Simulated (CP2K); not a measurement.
# NEXAFS of malonaldehyde enol from linear-response TDDFT, part 2 of 2

Aim: the absorption lines of gas-phase malonaldehyde enol (C K edge), atom by atom, and how they depend on functional, basis and the core-level correction.

CP2K 2026.2; core excitations of malonaldehyde enol by linear-response TDDFT with core-valence separation.

So far. Step 2 (Geometry): The optimisation converged. Bond lengths (Å): O1–C2 1.233, C2–C3 1.456, C3–C4 1.352, C4–O5 1.363, O–H 0.972, C–H 1.089 to 1.113.

### 4. GW2X correction, C K edge

Level of this step: core excitations by linear-response TDDFT with core-valence separation, all-electron GAPW, PBEh(45%), GW2X correction of the core level (CP2K).

Changed: GW2X switched on. The orbitals of the earlier run with this functional and basis are copied in, so most of the SCF is skipped.

File run.inp:

```
&GLOBAL
  PROJECT mol
  RUN_TYPE ENERGY
  PRINT_LEVEL LOW
  PREFERRED_DIAG_LIBRARY SCALAPACK
&END GLOBAL
&FORCE_EVAL
  &DFT
    BASIS_SET_FILE_NAME EMSL_BASIS_SETS
    POTENTIAL_FILE_NAME POTENTIAL
    AUTO_BASIS RI_XAS MEDIUM
    CHARGE 0
    &MGRID
      CUTOFF 300
      REL_CUTOFF 50
      NGRIDS 5
    &END MGRID
    &QS
      METHOD GAPW
    &END QS
    &POISSON
      PERIODIC NONE
      PSOLVER WAVELET
    &END POISSON
    &SCF
      SCF_GUESS RESTART
      EPS_SCF 1.0E-07
      MAX_SCF 60
    &END SCF
    &XC
      &XC_FUNCTIONAL
        &HYB_GGA_XC_PBEH
          _BETA 0.45
        &END HYB_GGA_XC_PBEH
      &END XC_FUNCTIONAL
      &HF
        FRACTION 0.45
        &MEMORY
          MAX_MEMORY 3600
        &END MEMORY
      &END HF
    &END XC
    &XAS_TDP
      &DONOR_STATES
        DEFINE_EXCITED BY_INDEX
        ATOM_LIST 2 3 4
        STATE_TYPES 1s 1s 1s
        N_SEARCH 5
        LOCALIZE
      &END DONOR_STATES
      TAMM_DANCOFF T
      N_EXCITED 30
      GRID C 150 200
      &KERNEL
        RI_REGION 3
        &XC_FUNCTIONAL
          &HYB_GGA_XC_PBEH
            _BETA 0.45
          &END HYB_GGA_XC_PBEH
        &END XC_FUNCTIONAL
        &EXACT_EXCHANGE
          FRACTION 0.45
        &END EXACT_EXCHANGE
      &END KERNEL
      &GW2X
      &END GW2X
    &END XAS_TDP
    &LOCALIZE
    &END LOCALIZE
  &END DFT
  &SUBSYS
    &CELL
      ABC 13 13 13
      PERIODIC NONE
    &END CELL
    &TOPOLOGY
      &CENTER_COORDINATES
      &END CENTER_COORDINATES
    &END TOPOLOGY
    &COORD
      O     2.532887   -0.661593   -0.471126
      C     1.479396   -0.263656    0.031174
      C     0.194867   -0.308037   -0.653930
      C    -0.964111    0.133057   -0.115080
      O    -1.029440    0.675285    1.133709
      H     1.474461    0.157895    1.061598
      H     0.169950   -0.724001   -1.659637
      H    -1.908594    0.077109   -0.661871
      H    -1.949417    0.913943    1.335163
    &END COORD
    &KIND O
      BASIS_SET aug-cc-pVDZ
      POTENTIAL ALL
    &END KIND
    &KIND C
      BASIS_SET aug-cc-pVDZ
      POTENTIAL ALL
    &END KIND
    &KIND H
      BASIS_SET aug-cc-pVDZ
      POTENTIAL ALL
    &END KIND
  &END SUBSYS
&END FORCE_EVAL
```

Started as:

```sh
> OMP_NUM_THREADS=2 cp2k.psmp -i run.inp -o run.out
```

Numbers of over 12 decimals in the logs are rounded to 6 here.

What it wrote:

```text
 [... SCF ...]
 Total energy:                                              -266.884805
 [...]
  # Start of calculations for donor state of type 1s for atom   3 of kind C
    The following localized MO(s) have been associated with the donor state(s)
    based on the overlap with the components of a minimal STO basis:
                                             Spin   MO index     overlap(sum)
                                                1          5          0.98777
    The next best overlap for spin 1 is 0.00000 for MO with index    1
    Mulliken population analysis retricted to the associated MO(s) yields:
                                                  Spin  MO index     charge
                                                     1         5      0.987
    - GW2X correction for donor MO with spin  1 and MO index    5:
                             iteration                convergence (eV)
                                     1                       11.305569
                                     2                        1.796983
                                     3                        0.019141
                                     4                        0.000002
      Final GW2X shift for this donor MO (eV):   5.985380
    Calculations done:
    First singlet XAS excitation energy (eV):                286.893000
    Ionization potentials for XPS (GW2X):                    292.195433
  # Start of calculations for donor state of type 1s for atom   4 of kind C
    The following localized MO(s) have been associated with the donor state(s)
    based on the overlap with the components of a minimal STO basis:
                                             Spin   MO index     overlap(sum)
                                                1          3          0.98831
    The next best overlap for spin 1 is 0.00000 for MO with index    1
    Mulliken population analysis retricted to the associated MO(s) yields:
                                                  Spin  MO index     charge
                                                     1         3      0.988
    - GW2X correction for donor MO with spin  1 and MO index    3:
                             iteration                convergence (eV)
[...]
Final GW2X shift for this donor MO (eV):   6.142033
    Calculations done:
    First singlet XAS excitation energy (eV):                288.373991
    Ionization potentials for XPS (GW2X):                    294.884838
  # Computing the RI 3-center Exchange integrals for batch    2(/   2) of 1 atoms of kind: C
  # Start of calculations for donor state of type 1s for atom   2 of kind C
    The following localized MO(s) have been associated with the donor state(s)
    based on the overlap with the components of a minimal STO basis:
                                             Spin   MO index     overlap(sum)
                                                1          4          0.99360
    The next best overlap for spin 1 is 0.00000 for MO with index    1
    Mulliken population analysis retricted to the associated MO(s) yields:
                                                  Spin  MO index     charge
                                                     1         4      0.994
    - GW2X correction for donor MO with spin  1 and MO index    4:
                             iteration                convergence (eV)
[...]
3                        0.010200
                                     4                        0.000001
      Final GW2X shift for this donor MO (eV):   6.759692
    Calculations done:
    First singlet XAS excitation energy (eV):                288.264038
    Ionization potentials for XPS (GW2X):                    295.014611
  !===========================================================================!
  !     End of TDDFPT driven X-rays absorption spectroscopy calculations      !
  !===========================================================================!
 ENERGY| Total FORCE_EVAL ( QS ) energy [hartree]           -265.647093
```

Wall time 23 s (2 threads of Arm Neoverse V1, shared host); peak memory 1.5 GiB; 42 s of CPU time.

The closing ENERGY line (-265.647 Ha) differs from the SCF total energy (-266.885 Ha); it is printed after the GW2X step and isn't used here.

Against PBEh(45%) in aug-cc-pVDZ, the leading lines move by +6.76 eV (C2, to 288.26), +5.98 eV (C3, to 286.89) and +6.14 eV (C4, to 288.37).

| atom | GW2X shift (eV) | core ionisation energy (eV) | leading line (eV) | term value (eV) |
| --- | --- | --- | --- | --- |
| C2 | 6.76 | 295.01 | 288.26 | 6.75 |
| C3 | 5.99 | 292.20 | 286.89 | 5.31 |
| C4 | 6.14 | 294.88 | 288.37 | 6.51 |

### 5. Another basis, C K edge

Changed: basis from aug-cc-pVDZ to pc-1.

File run.inp:

```
&GLOBAL
  PROJECT mol
  RUN_TYPE ENERGY
  PRINT_LEVEL LOW
  PREFERRED_DIAG_LIBRARY SCALAPACK
&END GLOBAL
&FORCE_EVAL
  &DFT
    BASIS_SET_FILE_NAME EMSL_BASIS_SETS
    POTENTIAL_FILE_NAME POTENTIAL
    AUTO_BASIS RI_XAS MEDIUM
    CHARGE 0
    &MGRID
      CUTOFF 300
      REL_CUTOFF 50
      NGRIDS 5
    &END MGRID
    &QS
      METHOD GAPW
    &END QS
    &POISSON
      PERIODIC NONE
      PSOLVER WAVELET
    &END POISSON
    &SCF
      SCF_GUESS ATOMIC
      EPS_SCF 1.0E-07
      MAX_SCF 60
    &END SCF
    &XC
      &XC_FUNCTIONAL
        &HYB_GGA_XC_PBEH
          _BETA 0.45
        &END HYB_GGA_XC_PBEH
      &END XC_FUNCTIONAL
      &HF
        FRACTION 0.45
        &MEMORY
          MAX_MEMORY 3600
        &END MEMORY
      &END HF
    &END XC
    &XAS_TDP
      &DONOR_STATES
        DEFINE_EXCITED BY_INDEX
        ATOM_LIST 2 3 4
        STATE_TYPES 1s 1s 1s
        N_SEARCH 5
        LOCALIZE
      &END DONOR_STATES
      TAMM_DANCOFF T
      N_EXCITED 30
      GRID C 150 200
      &KERNEL
        RI_REGION 3
        &XC_FUNCTIONAL
          &HYB_GGA_XC_PBEH
            _BETA 0.45
          &END HYB_GGA_XC_PBEH
        &END XC_FUNCTIONAL
        &EXACT_EXCHANGE
          FRACTION 0.45
        &END EXACT_EXCHANGE
      &END KERNEL
    &END XAS_TDP
    &LOCALIZE
    &END LOCALIZE
  &END DFT
  &SUBSYS
    &CELL
      ABC 13 13 13
      PERIODIC NONE
    &END CELL
    &TOPOLOGY
      &CENTER_COORDINATES
      &END CENTER_COORDINATES
    &END TOPOLOGY
    &COORD
      O     2.532887   -0.661593   -0.471126
      C     1.479396   -0.263656    0.031174
      C     0.194867   -0.308037   -0.653930
      C    -0.964111    0.133057   -0.115080
      O    -1.029440    0.675285    1.133709
      H     1.474461    0.157895    1.061598
      H     0.169950   -0.724001   -1.659637
      H    -1.908594    0.077109   -0.661871
      H    -1.949417    0.913943    1.335163
    &END COORD
    &KIND O
      BASIS_SET pc-1
      POTENTIAL ALL
    &END KIND
    &KIND C
      BASIS_SET pc-1
      POTENTIAL ALL
    &END KIND
    &KIND H
      BASIS_SET pc-1
      POTENTIAL ALL
    &END KIND
  &END SUBSYS
&END FORCE_EVAL
```

What it wrote:

```text
 [... SCF ...]
 Total energy:                                              -266.786586
 [...]
  # Start of calculations for donor state of type 1s for atom   3 of kind C
    The following localized MO(s) have been associated with the donor state(s)
    based on the overlap with the components of a minimal STO basis:
                                             Spin   MO index     overlap(sum)
                                                1          5          0.99746
[...]
Mulliken population analysis retricted to the associated MO(s) yields:
                                                  Spin  MO index     charge
                                                     1         4      0.999
    Calculations done:
    First singlet XAS excitation energy (eV):                281.241007
  !===========================================================================!
  !     End of TDDFPT driven X-rays absorption spectroscopy calculations      !
  !===========================================================================!
 ENERGY| Total FORCE_EVAL ( QS ) energy [hartree]           -266.786586
```

Wall time 35 s (2 threads); peak memory 1.2 GiB.

Against PBEh(45%) in aug-cc-pVDZ, the leading lines move by -0.26 eV (C2, to 281.24), -0.34 eV (C3, to 280.57) and -0.29 eV (C4, to 281.94); the strength of C2's goes from 0.0602 to 0.0643. The next line of C2 over the strength cut lies 5.16 eV higher, against 4.88.

| atom | energy (eV) | states | strength, one atom |
| --- | --- | --- | --- |
| C2 (bonded to C, O and H) | 281.24 | 1 | 0.0643 |
|  | 286.40 | 1 | 0.0141 |
|  | 286.94 | 1 | 0.0110 |
|  | 287.32 | 1 | 0.0162 |
| C3 (bonded to 2 C and H) | 280.57 | 1 | 0.0279 |
|  | 283.70 | 1 | 0.0299 |
|  | 284.21 | 1 | 0.0113 |
|  | 285.33 | 1 | 0.0122 |
| C4 (bonded to C, O and H) | 281.94 | 1 | 0.0656 |
|  | 285.69 | 1 | 0.0280 |
|  | 287.39 | 1 | 0.0144 |
|  | 288.03 | 1 | 0.0038 |

### 6. Full TDDFT, C K edge

Changed: the Tamm–Dancoff approximation dropped. The orbitals of the earlier run with this functional and basis are copied in, so most of the SCF is skipped.

File run.inp:

```
&GLOBAL
  PROJECT mol
  RUN_TYPE ENERGY
  PRINT_LEVEL LOW
  PREFERRED_DIAG_LIBRARY SCALAPACK
&END GLOBAL
&FORCE_EVAL
  &DFT
    BASIS_SET_FILE_NAME EMSL_BASIS_SETS
    POTENTIAL_FILE_NAME POTENTIAL
    AUTO_BASIS RI_XAS MEDIUM
    CHARGE 0
    &MGRID
      CUTOFF 300
      REL_CUTOFF 50
      NGRIDS 5
    &END MGRID
    &QS
      METHOD GAPW
    &END QS
    &POISSON
      PERIODIC NONE
      PSOLVER WAVELET
    &END POISSON
    &SCF
      SCF_GUESS RESTART
      EPS_SCF 1.0E-07
      MAX_SCF 60
    &END SCF
    &XC
      &XC_FUNCTIONAL
        &HYB_GGA_XC_PBEH
          _BETA 0.45
        &END HYB_GGA_XC_PBEH
      &END XC_FUNCTIONAL
      &HF
        FRACTION 0.45
        &MEMORY
          MAX_MEMORY 3600
        &END MEMORY
      &END HF
    &END XC
    &XAS_TDP
      &DONOR_STATES
        DEFINE_EXCITED BY_INDEX
        ATOM_LIST 2 3 4
        STATE_TYPES 1s 1s 1s
        N_SEARCH 5
        LOCALIZE
      &END DONOR_STATES
      TAMM_DANCOFF F
      N_EXCITED 30
      GRID C 150 200
      &KERNEL
        RI_REGION 3
        &XC_FUNCTIONAL
          &HYB_GGA_XC_PBEH
            _BETA 0.45
          &END HYB_GGA_XC_PBEH
        &END XC_FUNCTIONAL
        &EXACT_EXCHANGE
          FRACTION 0.45
        &END EXACT_EXCHANGE
      &END KERNEL
    &END XAS_TDP
    &LOCALIZE
    &END LOCALIZE
  &END DFT
  &SUBSYS
    &CELL
      ABC 13 13 13
      PERIODIC NONE
    &END CELL
    &TOPOLOGY
      &CENTER_COORDINATES
      &END CENTER_COORDINATES
    &END TOPOLOGY
    &COORD
      O     2.532887   -0.661593   -0.471126
      C     1.479396   -0.263656    0.031174
      C     0.194867   -0.308037   -0.653930
      C    -0.964111    0.133057   -0.115080
      O    -1.029440    0.675285    1.133709
      H     1.474461    0.157895    1.061598
      H     0.169950   -0.724001   -1.659637
      H    -1.908594    0.077109   -0.661871
      H    -1.949417    0.913943    1.335163
    &END COORD
    &KIND O
      BASIS_SET aug-cc-pVDZ
      POTENTIAL ALL
    &END KIND
    &KIND C
      BASIS_SET aug-cc-pVDZ
      POTENTIAL ALL
    &END KIND
    &KIND H
      BASIS_SET aug-cc-pVDZ
      POTENTIAL ALL
    &END KIND
  &END SUBSYS
&END FORCE_EVAL
```

What it wrote:

```text
 [... SCF ...]
 Total energy:                                              -266.884805
 [...]
  # Start of calculations for donor state of type 1s for atom   3 of kind C
    The following localized MO(s) have been associated with the donor state(s)
    based on the overlap with the components of a minimal STO basis:
                                             Spin   MO index     overlap(sum)
                                                1          5          0.98777
[...]
Mulliken population analysis retricted to the associated MO(s) yields:
                                                  Spin  MO index     charge
                                                     1         4      0.994
    Calculations done:
    First singlet XAS excitation energy (eV):                281.503219
  !===========================================================================!
  !     End of TDDFPT driven X-rays absorption spectroscopy calculations      !
  !===========================================================================!
 ENERGY| Total FORCE_EVAL ( QS ) energy [hartree]           -266.884805
```

Elapsed: 22 s, on 2 threads; peak memory 1.5 GiB.

Against PBEh(45%) in aug-cc-pVDZ, the leading lines stay where they were.

### 7. Scalar relativity, C K edge

Changed: relativity from none to ZORA.

File run.inp:

```
&GLOBAL
  PROJECT mol
  RUN_TYPE ENERGY
  PRINT_LEVEL LOW
  PREFERRED_DIAG_LIBRARY SCALAPACK
&END GLOBAL
&FORCE_EVAL
  &DFT
    BASIS_SET_FILE_NAME EMSL_BASIS_SETS
    POTENTIAL_FILE_NAME POTENTIAL
    AUTO_BASIS RI_XAS MEDIUM
    CHARGE 0
    &MGRID
      CUTOFF 300
      REL_CUTOFF 50
      NGRIDS 5
    &END MGRID
    &QS
      METHOD GAPW
    &END QS
    &POISSON
      PERIODIC NONE
      PSOLVER WAVELET
    &END POISSON
    &SCF
      SCF_GUESS ATOMIC
      EPS_SCF 1.0E-07
      MAX_SCF 60
    &END SCF
    &RELATIVISTIC
      METHOD ZORA
      ZORA_TYPE MP
      TRANSFORMATION ATOM
    &END RELATIVISTIC
    &XC
      &XC_FUNCTIONAL
        &HYB_GGA_XC_PBEH
          _BETA 0.45
        &END HYB_GGA_XC_PBEH
      &END XC_FUNCTIONAL
      &HF
        FRACTION 0.45
        &MEMORY
          MAX_MEMORY 3600
        &END MEMORY
      &END HF
    &END XC
    &XAS_TDP
      &DONOR_STATES
        DEFINE_EXCITED BY_INDEX
        ATOM_LIST 2 3 4
        STATE_TYPES 1s 1s 1s
        N_SEARCH 5
        LOCALIZE
      &END DONOR_STATES
      TAMM_DANCOFF T
      N_EXCITED 30
      GRID C 150 200
      &KERNEL
        RI_REGION 3
        &XC_FUNCTIONAL
          &HYB_GGA_XC_PBEH
            _BETA 0.45
          &END HYB_GGA_XC_PBEH
        &END XC_FUNCTIONAL
        &EXACT_EXCHANGE
          FRACTION 0.45
        &END EXACT_EXCHANGE
      &END KERNEL
    &END XAS_TDP
    &LOCALIZE
    &END LOCALIZE
  &END DFT
  &SUBSYS
    &CELL
      ABC 13 13 13
      PERIODIC NONE
    &END CELL
    &TOPOLOGY
      &CENTER_COORDINATES
      &END CENTER_COORDINATES
    &END TOPOLOGY
    &COORD
      O     2.532887   -0.661593   -0.471126
      C     1.479396   -0.263656    0.031174
      C     0.194867   -0.308037   -0.653930
      C    -0.964111    0.133057   -0.115080
      O    -1.029440    0.675285    1.133709
      H     1.474461    0.157895    1.061598
      H     0.169950   -0.724001   -1.659637
      H    -1.908594    0.077109   -0.661871
      H    -1.949417    0.913943    1.335163
    &END COORD
    &KIND O
      BASIS_SET aug-cc-pVDZ
      POTENTIAL ALL
    &END KIND
    &KIND C
      BASIS_SET aug-cc-pVDZ
      POTENTIAL ALL
    &END KIND
    &KIND H
      BASIS_SET aug-cc-pVDZ
      POTENTIAL ALL
    &END KIND
  &END SUBSYS
&END FORCE_EVAL
```

What it wrote:

```text
 [... SCF ...]
 Total energy:                                              -267.088575
 [...]
  # Start of calculations for donor state of type 1s for atom   3 of kind C
    The following localized MO(s) have been associated with the donor state(s)
    based on the overlap with the components of a minimal STO basis:
                                             Spin   MO index     overlap(sum)
                                                1          5          0.97820
[...]
Mulliken population analysis retricted to the associated MO(s) yields:
                                                  Spin  MO index     charge
                                                     1         4      0.987
    Calculations done:
    First singlet XAS excitation energy (eV):                281.805568
  !===========================================================================!
  !     End of TDDFPT driven X-rays absorption spectroscopy calculations      !
  !===========================================================================!
 ENERGY| Total FORCE_EVAL ( QS ) energy [hartree]           -267.088575
```

The job ended after 58 s (2 threads; peak memory 1.5 GiB).

Against PBEh(45%) in aug-cc-pVDZ, the leading lines move by +0.31 eV (C2, to 281.81), +0.29 eV (C3, to 281.20) and +0.28 eV (C4, to 282.51).

### 8. The C K edge level by level

| level | exact exchange (%) | C2 (eV) | C3 (eV) | C4 (eV) |
| --- | --- | --- | --- | --- |
| PBEh(45%) | 45 | 281.50 | 280.91 | 282.23 |
| PBEh(45%) + GW2X | 45 | 288.26 | 286.89 | 288.37 |

Leading lines.

### 9. Summary of results

| Item | Value |
| --- | --- |
| C 1s ionisation energy, PBEh(45%) + GW2X | C2 295.01, C3 292.20 and C4 294.88 eV |
| C K edge, leading lines, PBEh(45%) + GW2X | C2 288.26 eV, C3 286.89 eV and C4 288.37 eV |

In words: ZORA raises the C K line by 0.31 eV in this basis. At PBEh(45%) + GW2X the leading lines run from C3 (bonded to 2 C and H) to C4 (bonded to C, O and H) over 1.48 eV. Not shown: BHandHLYP + GW2X at the C K edge and BHandHLYP at the C K edge, which gave a spurious low root or one that runs against the share of exact exchange. Lines are vertical, at one geometry, with no vibrational structure. GW2X ionisation energies and lines can be off by 1 to 2 eV either way, and a good line position may hide errors that cancel. These values hold no scalar relativity, about 0.1 eV for C 1s. Rydberg lines, and the discretised continuum above threshold, depend on the basis and the box.

[Banner, clock and machine lines of the logs are left out without a mark of their own.]

[Logs are printed without paths, hosts, clocks, repeated set-up lines and the standing remarks that a program may print on its own settings, such as how far it seeks lower states.]

[Hosts, paths, dates, database ids (printed as entryN), source tags and the programs' standing remarks are cut or masked in the printed files.]
